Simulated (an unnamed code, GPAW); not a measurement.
# Geometry or basis: what sets the conductance of propane-1,3-diamine between two Ir chains, part 3 of 3

Aim: the conductance of propane-1,3-diamine between two Ir chains after relaxation, and whether geometry, basis or functional moves it most.

GPAW 26.7.0 and the unnamed code; unnamed-code plane waves; relaxation of the junction with the lead ends held; PAW set soft_1 (the session's first sound run).

So far, transmission at the Fermi level (one spin): step 3 (plane-wave reference (PBE)) 0.00958; step 5 (GPAW, szp: basis = "szp(dzp)", PBE, GPAW) 0.0446; step 6 (minimal basis, PBE, GPAW) 0.0448; step 7 (LDA in the dzp basis: xc = "LDA") 0.0200; step 8 (without the relaxation: geometry = "as built", PBE, GPAW) 0.0333.

## (10) Comparison (continued)

The transmission, zone mean, sum over the listed spins by energy, zero at the Fermi level:

| energy (eV) | pw-pbe | dzp | szp | sz | dzp-LDA | asbuilt |
| --- | --- | --- | --- | --- | --- | --- |
| -2.000 | 2.0e-4 | 0.00307 | 0.00144 | 0.00102 | 0.00302 | 0.00585 |
| -1.800 | 0.00159 | 0.00135 | 9.3e-4 | 7.3e-4 | 0.00133 | 0.00606 |
| -1.600 | 9.7e-4 | 8.7e-4 | 7.4e-4 | 5.7e-4 | 8.8e-4 | 0.00651 |
| -1.400 | 6.9e-4 | 5.9e-4 | 5.9e-4 | 5.3e-4 | 6.0e-4 | 0.00684 |
| -1.200 | 4.8e-4 | 5.1e-4 | 7.9e-4 | 7.8e-4 | 5.3e-4 | 0.0109 |
| -1.125 | 0.0481 | 5.1e-4 | 8.4e-4 | 8.4e-4 | 5.3e-4 | 0.0112 |
| -1.000 | 2.0e-4 | 5.1e-4 | 9.0e-4 | 9.0e-4 | 5.3e-4 | 0.0123 |
| -0.800 | 5.1e-4 | 5.3e-4 | 0.00103 | 0.00104 | 5.6e-4 | 0.0161 |
| -0.600 | 0.00142 | 0.00101 | 0.00194 | 0.00205 | 0.00105 | 0.0199 |
| -0.400 | 0.00794 | 0.00499 | 0.00882 | 0.00864 | 0.00513 | 0.0237 |
| -0.200 | 0.0133 | 0.0207 | 0.0482 | 0.0447 | 0.0226 | 0.0307 |
| 0.000 | 0.00958 | 0.0181 | 0.0446 | 0.0448 | 0.0200 | 0.0333 |
| 0.125 | 0.0216 | 0.0289 | 0.0683 | 0.0650 | 0.0319 | 0.0243 |
| 0.150 | 0.0230 | 0.0295 | 0.0653 | 0.0611 | 0.0327 | 0.0238 |
| 0.200 | 0.0240 | 0.0281 | 0.0560 | 0.0520 | 0.0306 | 0.0232 |
| 0.400 | 0.0214 | 0.0216 | 0.0365 | 0.0335 | 0.0222 | 0.0223 |
| 0.600 | 0.0190 | 0.0179 | 0.0289 | 0.0260 | 0.0177 | 0.0213 |
| 0.800 | 0.0169 | 0.0141 | 0.0193 | 0.0178 | 0.0136 | 0.0207 |
| 1.000 | 0.0114 | 0.0122 | 0.0250 | 0.0231 | 0.0119 | 0.0202 |
| 1.200 | 0.0151 | 0.0178 | 0.0383 | 0.0348 | 0.0175 | 0.0216 |
| 1.400 | 0.0228 | 0.0252 | 0.0517 | 0.0467 | 0.0241 | 0.0239 |
| 1.475 | 0.0269 | 0.0269 | 0.0529 | 0.0479 | 0.0253 | 0.0249 |
| 1.525 | 0.0299 | 0.0273 | 0.0519 | 0.0471 | 0.0253 | 0.0257 |
| 1.600 | 0.0347 | 0.0264 | 0.0479 | 0.0441 | 0.0240 | 0.0270 |
| 1.800 | 0.0526 | 0.0177 | 0.0337 | 0.0343 | 0.0155 | 0.0311 |
| 2.000 | 0.244 | 0.00872 | 0.0254 | 0.0171 | 0.00797 | 0.0125 |

## (11) A varied run

One more run, with changed settings.

This step: GPAW LCAO, PAW setups; Landauer transmission from Green's functions with principal layers (ASE), zero bias (GPAW 26.7.0).

run.py reads:

```python
import json
import numpy as np
from ase import Atoms
from ase.transport.calculators import TransportCalculator
from gpaw import GPAW, FermiDirac
from gpaw.lcao.tools import get_lcao_hamiltonian
from scipy.linalg import eigh

# The junction with lead layers at both ends, along the third cell vector
device = Atoms(
    ['Ir', 'Ir', 'Ir', 'Ir', 'Ir', 'Ir', 'Ir', 'Ir', 'H', 'H', 'N', 'H', 'H', 'C', 'H', 'H', 'C', 'C', 'H', 'H', 'N', 'H', 'H', 'Ir', 'Ir', 'Ir', 'Ir', 'Ir', 'Ir', 'Ir', 'Ir'],
    positions=[
        [5.00014, 4.50000, 1.15000],
        [5.00014, 4.50000, 3.45000],
        [5.00014, 4.50000, 5.75000],
        [5.00014, 4.50000, 8.05000],
        [5.00014, 4.50000, 10.35000],
        [5.00014, 4.50000, 12.65000],
        [3.62246, 4.49609, 14.50827],
        [4.18722, 4.50186, 16.69823],
        [2.88129, 3.68665, 18.88006],
        [2.89087, 5.32409, 18.88084],
        [3.50301, 4.50173, 18.90289],
        [4.95345, 3.60983, 20.14362],
        [4.96499, 5.37505, 20.14326],
        [4.30688, 4.49671, 20.17761],
        [2.80289, 3.62265, 21.48928],
        [2.81366, 5.39042, 21.48830],
        [3.46760, 4.50251, 21.48872],
        [4.30713, 4.49820, 22.79978],
        [4.96403, 5.37748, 22.83351],
        [4.95506, 3.61228, 22.83353],
        [3.50402, 4.50232, 24.07459],
        [2.89089, 5.32385, 24.09744],
        [2.88349, 3.68640, 24.09800],
        [4.18671, 4.50034, 26.27999],
        [3.62341, 4.50367, 28.47088],
        [5.00014, 4.50000, 30.32963],
        [5.00014, 4.50000, 32.62963],
        [5.00014, 4.50000, 34.92963],
        [5.00014, 4.50000, 37.22963],
        [5.00014, 4.50000, 39.52963],
        [5.00014, 4.50000, 41.82963]],
    cell=[[10.00028, 0.0, 0.0], [0.0, 9.0, 0.0], [0.0, 0.0, 42.97963]],
    pbc=True)

# One principal layer of the lead: the first 5 atoms of the device
lead = Atoms(
    ['Ir', 'Ir', 'Ir', 'Ir', 'Ir'],
    positions=[
        [5.00014, 4.50000, 1.15000],
        [5.00014, 4.50000, 3.45000],
        [5.00014, 4.50000, 5.75000],
        [5.00014, 4.50000, 8.05000],
        [5.00014, 4.50000, 10.35000]],
    cell=[[10.00028, 0.0, 0.0], [0.0, 9.0, 0.0], [0.0, 0.0, 11.5]],
    pbc=True)

settings = dict(mode='lcao', basis='dzp', xc='PBE', h=0.18,
                occupations=FermiDirac(0.1), maxiter=10,
                mixer=dict(beta=0.1, nmaxold=8, weight=100.0),
                convergence=dict(density=0.0001))
energies = np.arange(-2, 2 + 1e-9, 0.025)
eta = 0.0001
n1, n2 = 1, 1
# k and -k transmit alike, so half of the mesh across the current serves
mesh = [(i, j) for i in range(n1) for j in range(n2) if (i, j) <= (-i % n1, -j % n2)]
weights = np.array([1 if (i, j) == (-i % n1, -j % n2) else 2 for i, j in mesh]) / (n1 * n2)

# [... helper functions left out ...]
fermi_lead = ground_state(lead, (1, 1, 10), 'lead.txt')
fermi_device = ground_state(device, (1, 1, 2), 'device.txt')
# [... loop over the mesh left out, but for ...]
        # Shift the lead onto the potential of the device's first layer
        shift = ((H[:, 0, 0] - H0[:, 0, 0]) / S0[0, 0]).real.mean()
# [...]
kT = 8.617333e-5 * 300
bias = [0.1, 0.2, 0.5, 1.0, 1.5, 2.0]
# [... integrals and printing left out ...]
```

The run is started by

```console
> OMP_NUM_THREADS=1 OPENBLAS_NUM_THREADS=1 python run.py
```

The fault put into the input: too few SCF iterations (maxiter = 10).

## (12) Outcome

| Property | Result |
| --- | --- |
| conductance | 0.0189 G₀ |
| transmission at the Fermi level, mean of the spins | 0.0181 |

In the dzp basis the junction conducts 0.0189 G₀ at 300 K, with T = 0.0181 a spin at the Fermi level; no smaller basis tried comes within 10 % of that conductance. Relaxation moved atoms by up to 1.4 Å and took the conductance from 0.0326 to 0.0189 G₀, as a ratio a smaller change than the step from dzp to the minimal basis. Plane waves (PBE) give T = 0.00958 there. Measured against the first run (pw-pbe), the nearest curve is that of asbuilt (r.m.s. 0.027) and the farthest that of szp (0.029). The leads kept an estimated spacing and the cell its length, so the junction may be under some tension or compression. The run had no spin polarisation, so a magnetic state, which chains and small molecules with open shells often have, wasn't tested. Spin-orbit coupling is left out, which matters for the heavy atoms here. Semilocal functionals put molecular levels too near the Fermi level, so such conductances usually come out too high, and chain electrodes have a sharper density of states than real ones. An evenly spaced straight chain is an idealisation: free chains tend to dimerise, zigzag or, where a band edge lies near the Fermi level, turn magnetic. The currents use the zero-bias T(E) throughout, which holds only while the bias is small against the distance to the nearest feature. Within about eight thermal energies of the Fermi level ln T(E) bends sharply from one computed energy to the next, or the lead's channel count changes, so the thermal averages, above all the thermopower, rest on an interpolation that may be rough.

[Logs are printed without paths, hosts, clocks, repeated set-up lines and the standing remarks that a program may print on its own settings, such as how far it seeks lower states.]

[Hosts, paths, dates, database ids (printed as entryN), source tags and the programs' standing remarks are cut or masked in the printed files.]
